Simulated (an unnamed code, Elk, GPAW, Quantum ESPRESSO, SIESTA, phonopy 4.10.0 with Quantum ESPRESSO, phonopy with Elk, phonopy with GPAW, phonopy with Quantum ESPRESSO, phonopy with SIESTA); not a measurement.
# SrSi3 (Pm-3m): frozen phonons in the unit cell

Aim: the zone-centre modes of SrSi3 (Pm-3m) from the forces on displaced atoms, in more than one program.

Main program and level: Quantum ESPRESSO 7.5; DFT PBE, scalar-relativistic, plane waves, JTH PAW pseudopotentials (first level).

The structure was built from a prototype and need not be the compound's stable phase.

### Step 1. Starting point

The structure is cubic, space group Pm-3m (No. 221). Conventional cell: a = 4.579 Å, b = 4.579 Å, c = 4.579 Å, α = 90.00°, β = 90.00°, γ = 90.00°. Nearest to Sr lie 12 Si at 3.24 Å. Nearest to Si lie 4 Sr at 3.24 Å and 8 Si at 3.24 Å. Farther neighbours are not listed.

### Step 2. A probe with smearing

A cheap run with smearing and empty bands tells whether the crystal has a gap, which sets the smearing width and the k meshes later on.

This step: DFT PBE, scalar-relativistic, plane waves, PAW; PAW set soft_1 (unnamed code).

input.yaml reads:

```yaml
crystal:
  lattice:
    - [4.57885697, 0.0, 0.0]
    - [0.0, 4.57885697, 0.0]
    - [0.0, 0.0, 4.57885697]
  atoms:
    - { symbol: Sr, position: [0.0, 0.0, 0.0] }
    - { symbol: Si, position: [0.0, 0.5, 0.5] }
    - { symbol: Si, position: [0.5, 0.0, 0.5] }
    - { symbol: Si, position: [0.5, 0.5, 0.0] }
kpoints:
  mp_grid: { grid: [4, 4, 4] }
hamiltonian:
  xc: pbe
  pseudopotentials: { kind: paw, paw: { folder: soft_1 } }
scf:
  occupations: { method: gaussian, width: 0.1 }
output:
  forces: true
  stress: true
  eigenvalues: true
```

Launch:

```sh
$ dft run input.yaml --threads 2 --pin off --max-ram 5120MiB --backend cpu --events-out ev --progress --plain --runs-dir out
```

Numbers of over 12 decimals in the logs are rounded to 6 here.

The program printed:

```text
Engine: dft, x86_64-unknown-linux-gnu
Pseudopotentials: kind: paw
Pseudopotential: Sr, paw, valence charge 10, recommended cutoff 420 eV (normal), soft_1/Sr.paw
Pseudopotential: Si, paw, valence charge 4, recommended cutoff 420 eV (normal), soft_1/Si.paw
Functional definition: PBE
  parameter kappa = 0.804
  parameter beta = 0.066725
  exchange = pbe_x(kappa = kappa, mu = beta*pi^2/3)
  correlation = pbe_c(beta = beta)
Crystal: 4 atoms, lattice volume = 96.000 Å³
Basis set: ecut = 420 eV, 1863 PW (Γ), exchange–correlation on 64×64×64 points (8 copies of the dense FFT grid, shifted against one another)
Bands: 15, of which v1, the nominal top of the filled ones, is band 11 counted from 1 (10 counted from 0)
Symmetry: 48 space group operations
Space group: Pm-3m (ITA 221), of the structure as read, at distance tolerance 4.6e-5 Å
k-points: 10 of 64
Non-local potential: Sr, projectors of the file, l = 0: 3, l = 1: 2, l = 2: 2
[...]
E_smearing   = -0.030852  (= −TS)
  E_closure    = 0.000000  (closes the sum)
  Σ components = -5450.277455   (vs F -5450.277455, Δ=0.00e0)
--- Forces (eV/Å), atoms counted from 1 ---
  atom   1  Sr    -0.00000000     0.00000000    -0.00000000
  atom   2  Si     0.00000000     0.00000000     0.00000000
  atom   3  Si    -0.00000000    -0.00000000    -0.00000000
  atom   4  Si     0.00000000     0.00000000     0.00000000
  max |Σ_I F_I| component: 2.14e-30 eV/Å
--- Stress (GPa, compression-positive) ---
       -7.759240       0.000000       0.000000
        0.000000      -7.759240       0.000000
        0.000000       0.000000      -7.759240
  P = ⅓ Tr σ = -7.7592 GPa (-77.592 kbar)
--- Band table (eV; the first three rows and the last of 10) ---
  k-point 0: bands = [... 7 lower, 4.5931, 4.5931, 4.5931, 8.5512, 8.5512, 8.5512, 9.2239, 10.0051]
  k-point 1: bands = [... 7 lower, 4.7017, 4.7017, 5.5802, 6.7570, 7.4478, 7.4478, 9.5708, 10.2843]
  k-point 2: bands = [... 7 lower, 4.8239, 4.8239, 5.7138, 6.8817, 6.8817, 7.3177, 7.6327, 9.9275]
  k-point 9: bands = [... 7 lower, 2.7107, 4.2755, 4.2755, 4.2755, 9.3042, 11.5035, 11.5035, 11.5035]
[key lines of the parts left out:]
SCF converged after 7 iterations
Free energy (F): -5450.277455 eV
Fermi energy:    6.855062 eV
```

Run time: 0.41 s. Hardware: 2 threads of Intel Xeon Platinum 8559C (Emerald Rapids), shared host; peak memory 0.36 GiB.

Worked out from the results:

| Quantity | Value |
| --- | --- |
| pressure | -7.759 GPa |
| volume per atom | 24.00 Å³ |
| gap on the k-mesh | 0 eV |

No gap opens on this mesh, so smearing is kept; the start stands at -7.8 GPa.

### Step 3. Relaxing the cell, Quantum ESPRESSO PBE

A level has its own equilibrium cell, which is sought here; levels that aren't relaxed below take the first one's cell. Plane waves with JTH PAW potentials: the basis doesn't move with the atoms and converges with the cutoff.

This step: DFT PBE, scalar-relativistic, plane waves, JTH PAW pseudopotentials (Quantum ESPRESSO 7.5).

relax.py reads:

```python
import os
import numpy as np
from ase.io import read, write
from ase.calculators.espresso import Espresso, EspressoProfile
from ase.constraints import FixSymmetry
from ase.optimize import BFGS
from ase.filters import FrechetCellFilter

def calculator(label):
    return Espresso(profile=EspressoProfile(command='mpirun -n 2 pw.x -nk 2', pseudo_dir=os.path.abspath('pseudo')), directory=label,
                    pseudopotentials={'Sr': 'Sr.upf', 'Si': 'Si.upf'}, kpts=(10, 10, 10),
                    input_data=dict(ecutwfc=54.0, ecutrho=270.0, occupations='smearing', smearing='fd', degauss=0.00735, conv_thr=1e-10,
                                    mixing_beta=0.7, electron_maxstep=200, tprnfor=True, tstress=True))

atoms = read('POSCAR')
atoms.set_constraint(FixSymmetry(atoms, symprec=1e-3))
atoms.calc = calculator('relax')
opt = BFGS(FrechetCellFilter(atoms), trajectory='relax.traj')
if not opt.run(fmax=0.002, steps=80):
    raise RuntimeError('relaxation not converged')
print('cell', atoms.cell.cellpar().round(4), 'volume per atom', round(atoms.get_volume() / len(atoms), 4))
```

POSCAR reads:

```
Sr Si
 1.0000000000000000
     4.5788569700000004    0.0000000000000000    0.0000000000000000
     0.0000000000000000    4.5788569700000004    0.0000000000000000
     0.0000000000000000    0.0000000000000000    4.5788569700000004
 Sr  Si 
   1   3
Direct
  0.0000000000000000  0.0000000000000000  0.0000000000000000
  0.0000000000000000  0.4999999999999999  0.4999999999999999
  0.4999999999999999  0.0000000000000000  0.4999999999999999
  0.4999999999999999  0.4999999999999999  0.0000000000000000
```

Launch:

```sh
$ python relax.py
```

The program printed:

```text
[clock times left out]
Step          Energy          fmax
BFGS:    0    -5446.933213        1.065650
BFGS:    1    -5446.980630        1.011877
BFGS:    2    -5447.342204        0.145433
BFGS:    3    -5447.347752        0.032401
BFGS:    4    -5447.348047        0.000790
cell [ 4.3093  4.3093  4.3093 90.     90.     90.    ] volume per atom 20.0063
```

Step by step:

```csv
step,energy less that of the first step (eV),volume (Å³)
1,0.0000,96.00
2,-0.0474,94.91
3,-0.4090,81.69
4,-0.4145,79.66
5,-0.4148,80.03
```

```csv
"conventional cell, symmetrised",before,after,change
a (Å),4.579,4.309,-5.9 %
b (Å),4.579,4.309,-5.9 %
c (Å),4.579,4.309,-5.9 %
volume (Å³/atom),24.00,20.01,-16.6 %
```

Final coordinates:

```
Sr Si
1.0
     4.30932    0.00000    0.00000
     0.00000    4.30932    0.00000
     0.00000    0.00000    4.30932
Sr Si
1 3
Direct
  0.00000 0.00000 0.00000
  0.00000 0.50000 0.50000
  0.50000 0.00000 0.50000
  0.50000 0.50000 0.00000
```

Worked out from the results:

- volume per atom: 20.01 Å³

The cutoff is raised for this step, since the stress converges more slowly than the forces and a low one would shrink the cell.

### Step 4. Displaced cells, Quantum ESPRESSO PBE (own cell)

At the zone centre all cells move alike, so single atoms of the unit cell are moved, by 0.02 Å along the few directions that symmetry leaves unlike.

forces.py reads:

```python
import os
import numpy as np
from ase.io import read, write
from ase.calculators.espresso import Espresso, EspressoProfile
from glob import glob

def calculator(label):
    return Espresso(profile=EspressoProfile(command='mpirun -n 2 pw.x -nk 2', pseudo_dir=os.path.abspath('pseudo')), directory=label,
                    pseudopotentials={'Sr': 'Sr.upf', 'Si': 'Si.upf'}, kpts=(10, 10, 10),
                    input_data=dict(ecutwfc=40.0, ecutrho=200.0, occupations='smearing', smearing='fd', degauss=0.00735, conv_thr=1e-10,
                                    mixing_beta=0.7, electron_maxstep=200, tprnfor=True, tstress=False))

forces = []
for name in sorted(glob('POSCAR-*')):
    atoms = read(name, format='vasp')
    atoms.calc = calculator(name.replace('POSCAR', 'disp'))
    forces.append(atoms.get_forces())
    print(name, 'energy', round(atoms.get_potential_energy(), 6), 'eV  largest force', round(float(abs(forces[-1]).max()), 5), 'eV/A', flush=True)
np.save('forces.npy', np.array(forces))
```

POSCAR reads:

```
Sr Si
 1.0000000000000000
     4.3093196999999970    0.0000000000000000    0.0000000000000000
     0.0000000000000000    4.3093196999999970    0.0000000000000000
     0.0000000000000000    0.0000000000000000    4.3093196999999970
 Sr  Si 
   1   3
Direct
  0.0000000000000000  0.0000000000000000  0.0000000000000000
  0.0000000000000000  0.5000000000000000  0.5000000000000000
  0.5000000000000000  0.0000000000000000  0.5000000000000000
  0.5000000000000000  0.5000000000000000  0.0000000000000000
```

displace.py reads:

```python
import phonopy
from phonopy.interface.calculator import read_crystal_structure, write_supercells_with_displacements

cell, info = read_crystal_structure('POSCAR', interface_mode='vasp')
ph = phonopy.Phonopy(cell, supercell_matrix=[1, 1, 1], primitive_matrix='P')
ph.generate_displacements(distance=0.02)
write_supercells_with_displacements('vasp', ph.supercell, ph.supercells_with_displacements)
ph.save('phonopy_disp.yaml')
print(len(ph.supercells_with_displacements), 'displaced supercells of', len(ph.supercell), 'atoms')
```

Launch:

```sh
$ python displace.py
$ python forces.py
```

The program printed:

```text
POSCAR-001 energy -5447.344806 eV  largest force 0.17676 eV/A
POSCAR-002 energy -5447.346658 eV  largest force 0.06722 eV/A
```

The largest force components lie between 0.067 and 0.18 eV/Å. The forces are taken at 40 Ry, well under the cutoff of the relaxation, so they carry a larger basis error.

### Step 5. Force constants by phonopy, Quantum ESPRESSO PBE (own cell)

Forces over shifts give the constants, symmetry fills in the rest, and the drift of the forces is removed so that the acoustic modes vanish at Γ.

phonons.py reads:

```python
import numpy as np
import phonopy

ph = phonopy.load('phonopy_disp.yaml', produce_fc=False, is_nac=False)
f = np.load('forces.npy')
ph.forces = f - f.mean(axis=1, keepdims=True)
ph.produce_force_constants()
ph.symmetrize_force_constants()
ph.run_qpoints([[0, 0, 0]])
print('THz', np.round(ph.qpoints.frequencies[0], 3))
ph.set_irreps([0, 0, 0], degeneracy_tolerance=0.05)
ph.show_irreps()
```

Launch:

```sh
$ python phonons.py
```

The program printed:

```text
THz [-6.791 -6.791 -6.791 -0.     0.     0.     5.693  5.693  5.693  7.775
  7.775  7.775]

-------------------------------
  Irreducible representations
-------------------------------
q-point: [0. 0. 0.]
Point group: m-3m
Point group at q-point: m-3m

Original rotation matrices:

     1         2         3         4         5         6
 --------  --------  --------  --------  --------  --------
  1  0  0  -1  0  0   0 -1  0   0  1  0  -1  0  0   1  0  0
  0  1  0   0 -1  0   1  0  0  -1  0  0   0 -1  0   0  1  0
  0  0  1   0  0 -1   0  0  1   0  0 -1   0  0  1   0  0 -1

     7         8         9        10        11        12
 --------  --------  --------  --------  --------  --------
  0  1  0   0 -1  0   1  0  0  -1  0  0   0 -1  0   0  1  0
 -1  0  0   1  0  0   0 -1  0   0  1  0  -1  0  0   1  0  0
  0  0  1   0  0 -1   0  0 -1   0  0  1   0  0 -1   0  0  1

    13        14        15        16        17        18
 --------  --------  --------  --------  --------  --------
 -1  0  0   1  0  0   0  1  0   0 -1  0   0  0  1   0  0 -1
  0  1  0   0 -1  0   1  0  0  -1  0  0   1  0  0  -1  0  0
  0  0 -1   0  0  1   0  0 -1   0  0  1   0  1  0   0 -1  0

    19        20        21        22        23        24
 --------  --------  --------  --------  --------  --------
  0  0  1   0  0 -1   0  0  1   0  0 -1   0  0  1   0  0 -1
  0 -1  0   0  1  0  -1  0  0   1  0  0   0  1  0   0 -1  0
  1  0  0  -1  0  0   0 -1  0   0  1  0  -1  0  0   1  0  0

    25        26        27        28        29        30
 --------  --------  --------  --------  --------  --------
  0  0 -1   0  0  1   0  0 -1   0  0  1   0  0 -1   0  0  1
  1  0  0  -1  0  0   0 -1  0   0  1  0  -1  0  0   1  0  0
  0 -1  0   0  1  0  -1  0  0   1  0  0   0  1  0   0 -1  0

    31        32        33        34        35        36
 --------  --------  --------  --------  --------  --------
  0  0 -1   0  0  1   0  1  0   0 -1  0   1  0  0  -1  0  0
[...]
37        38        39        40        41        42
 --------  --------  --------  --------  --------  --------
[...]
43        44        45        46        47        48
 --------  --------  --------  --------  --------  --------
[...]
Transformation matrix:

 1.000  0.000  0.000
 0.000  1.000  0.000
 0.000  0.000  1.000

Rotation matrices after transformation matrix:

     E         i        C4        S4       C4^2       sgh
 --------  --------  --------  --------  --------  --------
[...]
C4        S4       C4^2       sgh       C2        sgd
 --------  --------  --------  --------  --------  --------
[...]
C4^2       sgh       C2        sgd       C3        S6
 --------  --------  --------  --------  --------  --------
[...]
C2        sgd       C3        S6        C4        S4
 --------  --------  --------  --------  --------  --------
[...]
C3        S6        C2        sgd       C3        S6
 --------  --------  --------  --------  --------  --------
[...]
C4        S4        C3        S6        C4        S4
 --------  --------  --------  --------  --------  --------
[...]
0  1  0   0 -1  0   0  0  1   0  0 -1   0  0  1   0  0 -1
  1  0  0  -1  0  0   1  0  0  -1  0  0   0 -1  0   0  1  0

    C3        S6        C2        sgd       C3        S6
 --------  --------  --------  --------  --------  --------
  0 -1  0   0  1  0  -1  0  0   1  0  0   0 -1  0   0  1  0
  0  0  1   0  0 -1   0  0  1   0  0 -1   0  0 -1   0  0  1
 -1  0  0   1  0  0   0  1  0   0 -1  0   1  0  0  -1  0  0

    C2        sgd       C3        S6        C4        S4
 --------  --------  --------  --------  --------  --------
 -1  0  0   1  0  0   0  1  0   0 -1  0   1  0  0  -1  0  0
  0  0 -1   0  0  1   0  0 -1   0  0  1   0  0 -1   0  0  1
  0 -1  0   0  1  0  -1  0  0   1  0  0   0  1  0   0 -1  0

Character table:

  1 (  -6.791): T1u
    ( 3,   0.0) ( 3, 180.0) ( 1,   0.0) ( 1, 180.0) ( 1, 180.0) ( 1,   0.0)
    ( 1,   0.0) ( 1, 180.0) ( 1, 180.0) ( 1,   0.0) ( 1, 180.0) ( 1,   0.0)
    ( 1, 180.0) ( 1,   0.0) ( 1, 180.0) ( 1,   0.0) ( 0,   0.0) ( 0,   0.0)
    ( 1, 180.0) ( 1,   0.0) ( 0,   0.0) ( 0,   0.0) ( 1,   0.0) ( 1, 180.0)
    ( 0,   0.0) ( 0,   0.0) ( 1, 180.0) ( 1,   0.0) ( 0,   0.0) ( 0,   0.0)
    ( 1,   0.0) ( 1, 180.0) ( 0,   0.0) ( 0,   0.0) ( 1,   0.0) ( 1, 180.0)
    ( 0,   0.0) ( 0,   0.0) ( 1, 180.0) ( 1,   0.0) ( 0,   0.0) ( 0,   0.0)
    ( 1, 180.0) ( 1,   0.0) ( 0,   0.0) ( 0,   0.0) ( 1,   0.0) ( 1, 180.0)

  4 (  -0.000): T1u
    ( 3,   0.0) ( 3, 180.0) ( 1,   0.0) ( 1, 180.0) ( 1, 180.0) ( 1,   0.0)
    ( 1,   0.0) ( 1, 180.0) ( 1, 180.0) ( 1,   0.0) ( 1, 180.0) ( 1,   0.0)
    ( 1, 180.0) ( 1,   0.0) ( 1, 180.0) ( 1,   0.0) ( 0,   0.0) ( 0,   0.0)
    ( 1, 180.0) ( 1,   0.0) ( 0,   0.0) ( 0,   0.0) ( 1,   0.0) ( 1, 180.0)
    ( 0,   0.0) ( 0,   0.0) ( 1, 180.0) ( 1,   0.0) ( 0,   0.0) ( 0,   0.0)
    ( 1,   0.0) ( 1, 180.0) ( 0,   0.0) ( 0,   0.0) ( 1,   0.0) ( 1, 180.0)
    ( 0,   0.0) ( 0,   0.0) ( 1, 180.0) ( 1,   0.0) ( 0,   0.0) ( 0,   0.0)
    ( 1, 180.0) ( 1,   0.0) ( 0,   0.0) ( 0,   0.0) ( 1,   0.0) ( 1, 180.0)

  7 (   5.693): T2u
[...]
10 (   7.775): T1u
    ( 3,   0.0) ( 3, 180.0) ( 1,   0.0) ( 1, 180.0) ( 1, 180.0) ( 1,   0.0)
    ( 1,   0.0) ( 1, 180.0) ( 1, 180.0) ( 1,   0.0) ( 1, 180.0) ( 1,   0.0)
    ( 1, 180.0) ( 1,   0.0) ( 1, 180.0) ( 1,   0.0) ( 0,   0.0) ( 0,   0.0)
    ( 1, 180.0) ( 1,   0.0) ( 0,   0.0) ( 0,   0.0) ( 1,   0.0) ( 1, 180.0)
    ( 0,   0.0) ( 0,   0.0) ( 1, 180.0) ( 1,   0.0) ( 0,   0.0) ( 0,   0.0)
    ( 1,   0.0) ( 1, 180.0) ( 0,   0.0) ( 0,   0.0) ( 1,   0.0) ( 1, 180.0)
    ( 0,   0.0) ( 0,   0.0) ( 1, 180.0) ( 1,   0.0) ( 0,   0.0) ( 0,   0.0)
    ( 1, 180.0) ( 1,   0.0) ( 0,   0.0) ( 0,   0.0) ( 1,   0.0) ( 1, 180.0)
```

Worked out from the results:

* highest optical zone-centre mode (no LO-TO term): 259.3 cm⁻¹
* lowest optical zone-centre mode: -226.5 cm⁻¹

No LO-TO term; unit eigenvectors of the mass-weighted matrix. The modes at Γ (shares of kinetic energy by element, %) (negative means imaginary):

```csv
mode,frequency (cm⁻¹),symmetry,Sr %,Si %
1,-226.5,T1u,5,95
2,-226.5,T1u,5,95
3,-226.5,T1u,5,95
4,0.0,T1u,51,49
5,0.0,T1u,51,49
6,0.0,T1u,51,49
7,189.9,T2u,0,100
8,189.9,T2u,0,100
9,189.9,T2u,0,100
10,259.3,T1u,44,56
11,259.3,T1u,44,56
12,259.3,T1u,44,56
```

Displacements in mode 2 (-226.5 cm⁻¹), the largest set to 1:
```
Sr1  0.00  0.03 -0.14
Si2  0.00  0.07 -0.29
Si3  0.00 -0.24 -0.29
Si4  0.00  0.07  1.00
```

Displacements in mode 11 (259.3 cm⁻¹), the largest set to 1:
```
Sr1  0.00  0.12  0.73
Si2  0.00 -0.16 -1.00
Si3  0.00 -0.04 -1.00
Si4  0.00 -0.16 -0.27
```

The lowest optical mode at Γ is imaginary, 227i cm⁻¹.

### Step 6. Relaxing the cell, GPAW PBE

A level has its own equilibrium cell, which is sought here; levels that aren't relaxed below take the first one's cell. Plane waves don't move with the atoms and converge with the cutoff; the PAW setups add fixed atomic parts.

This step: DFT PBE, scalar-relativistic, plane waves, GPAW PAW setups (GPAW 26.7.0).

relax.py reads:

```python
import os
import numpy as np
from ase.io import read, write
from gpaw import GPAW, PW, FermiDirac
from ase.constraints import FixSymmetry
from ase.optimize import BFGS
from ase.filters import FrechetCellFilter

def calculator(label):
    return GPAW(mode=PW(650), xc='PBE', kpts={'size': (10, 10, 10), 'gamma': True}, occupations=FermiDirac(0.1),
                convergence={'forces': 1e-4, 'density': 1e-7}, maxiter=200, txt=label + '.txt')

atoms = read('POSCAR')
atoms.set_constraint(FixSymmetry(atoms, symprec=1e-3))
atoms.calc = calculator('relax')
opt = BFGS(FrechetCellFilter(atoms), trajectory='relax.traj')
if not opt.run(fmax=0.002, steps=80):
    raise RuntimeError('relaxation not converged')
print('cell', atoms.cell.cellpar().round(4), 'volume per atom', round(atoms.get_volume() / len(atoms), 4))
```

POSCAR is that of step 4.

Launch:

```sh
$ mpirun -n 2 gpaw python relax.py
```

The program printed:

```text
[clock times left out]
Step          Energy          fmax
BFGS:    0      -17.028582        0.069819
BFGS:    1      -17.028785        0.064292
BFGS:    2      -17.029947        0.000683
cell [ 4.3229  4.3229  4.3229 90.     90.     90.    ] volume per atom 20.1962
cell [ 4.3229  4.3229  4.3229 90.     90.     90.    ] volume per atom 20.1962
```

Step by step:

```csv
step,energy less that of the first step (eV),volume (Å³)
1,0.0000,80.03
2,-0.0002,80.08
3,-0.0014,80.78
```

```csv
"conventional cell, symmetrised",before,after,change
a (Å),4.309,4.323,+0.3 %
b (Å),4.309,4.323,+0.3 %
c (Å),4.309,4.323,+0.3 %
volume (Å³/atom),20.01,20.20,+0.9 %
```

Final coordinates:

```cif
data_structure
_symmetry_space_group_name_H-M 'P 1'
_symmetry_Int_Tables_number 1
_cell_length_a 4.3229
_cell_length_b 4.3229
_cell_length_c 4.3229
_cell_angle_alpha 90.000
_cell_angle_beta 90.000
_cell_angle_gamma 90.000
_cell_volume 80.78
loop_
_atom_site_label
_atom_site_type_symbol
_atom_site_fract_x
_atom_site_fract_y
_atom_site_fract_z
_atom_site_occupancy
Sr1 Sr 0.00000 0.00000 0.00000 1
Si2 Si 0.00000 0.50000 0.50000 1
Si3 Si 0.50000 0.00000 0.50000 1
Si4 Si 0.50000 0.50000 0.00000 1
```

Worked out from the results:

| Quantity | Value |
| --- | --- |
| volume per atom | 20.20 Å³ |

Its volume is 0.9 % above that of the first level. The cutoff is raised for this step, since the stress converges more slowly than the forces and a low one would shrink the cell.

(Continued in part 2 of 3.)

[Host names and launcher messages were left out of these logs when they were recorded.]

[Logs are printed without paths, hosts, clocks, repeated set-up lines and the standing remarks that a program may print on its own settings, such as how far it seeks lower states.]

[Hosts, paths, dates, database ids (printed as entryN), source tags and the programs' standing remarks are cut or masked in the printed files.]
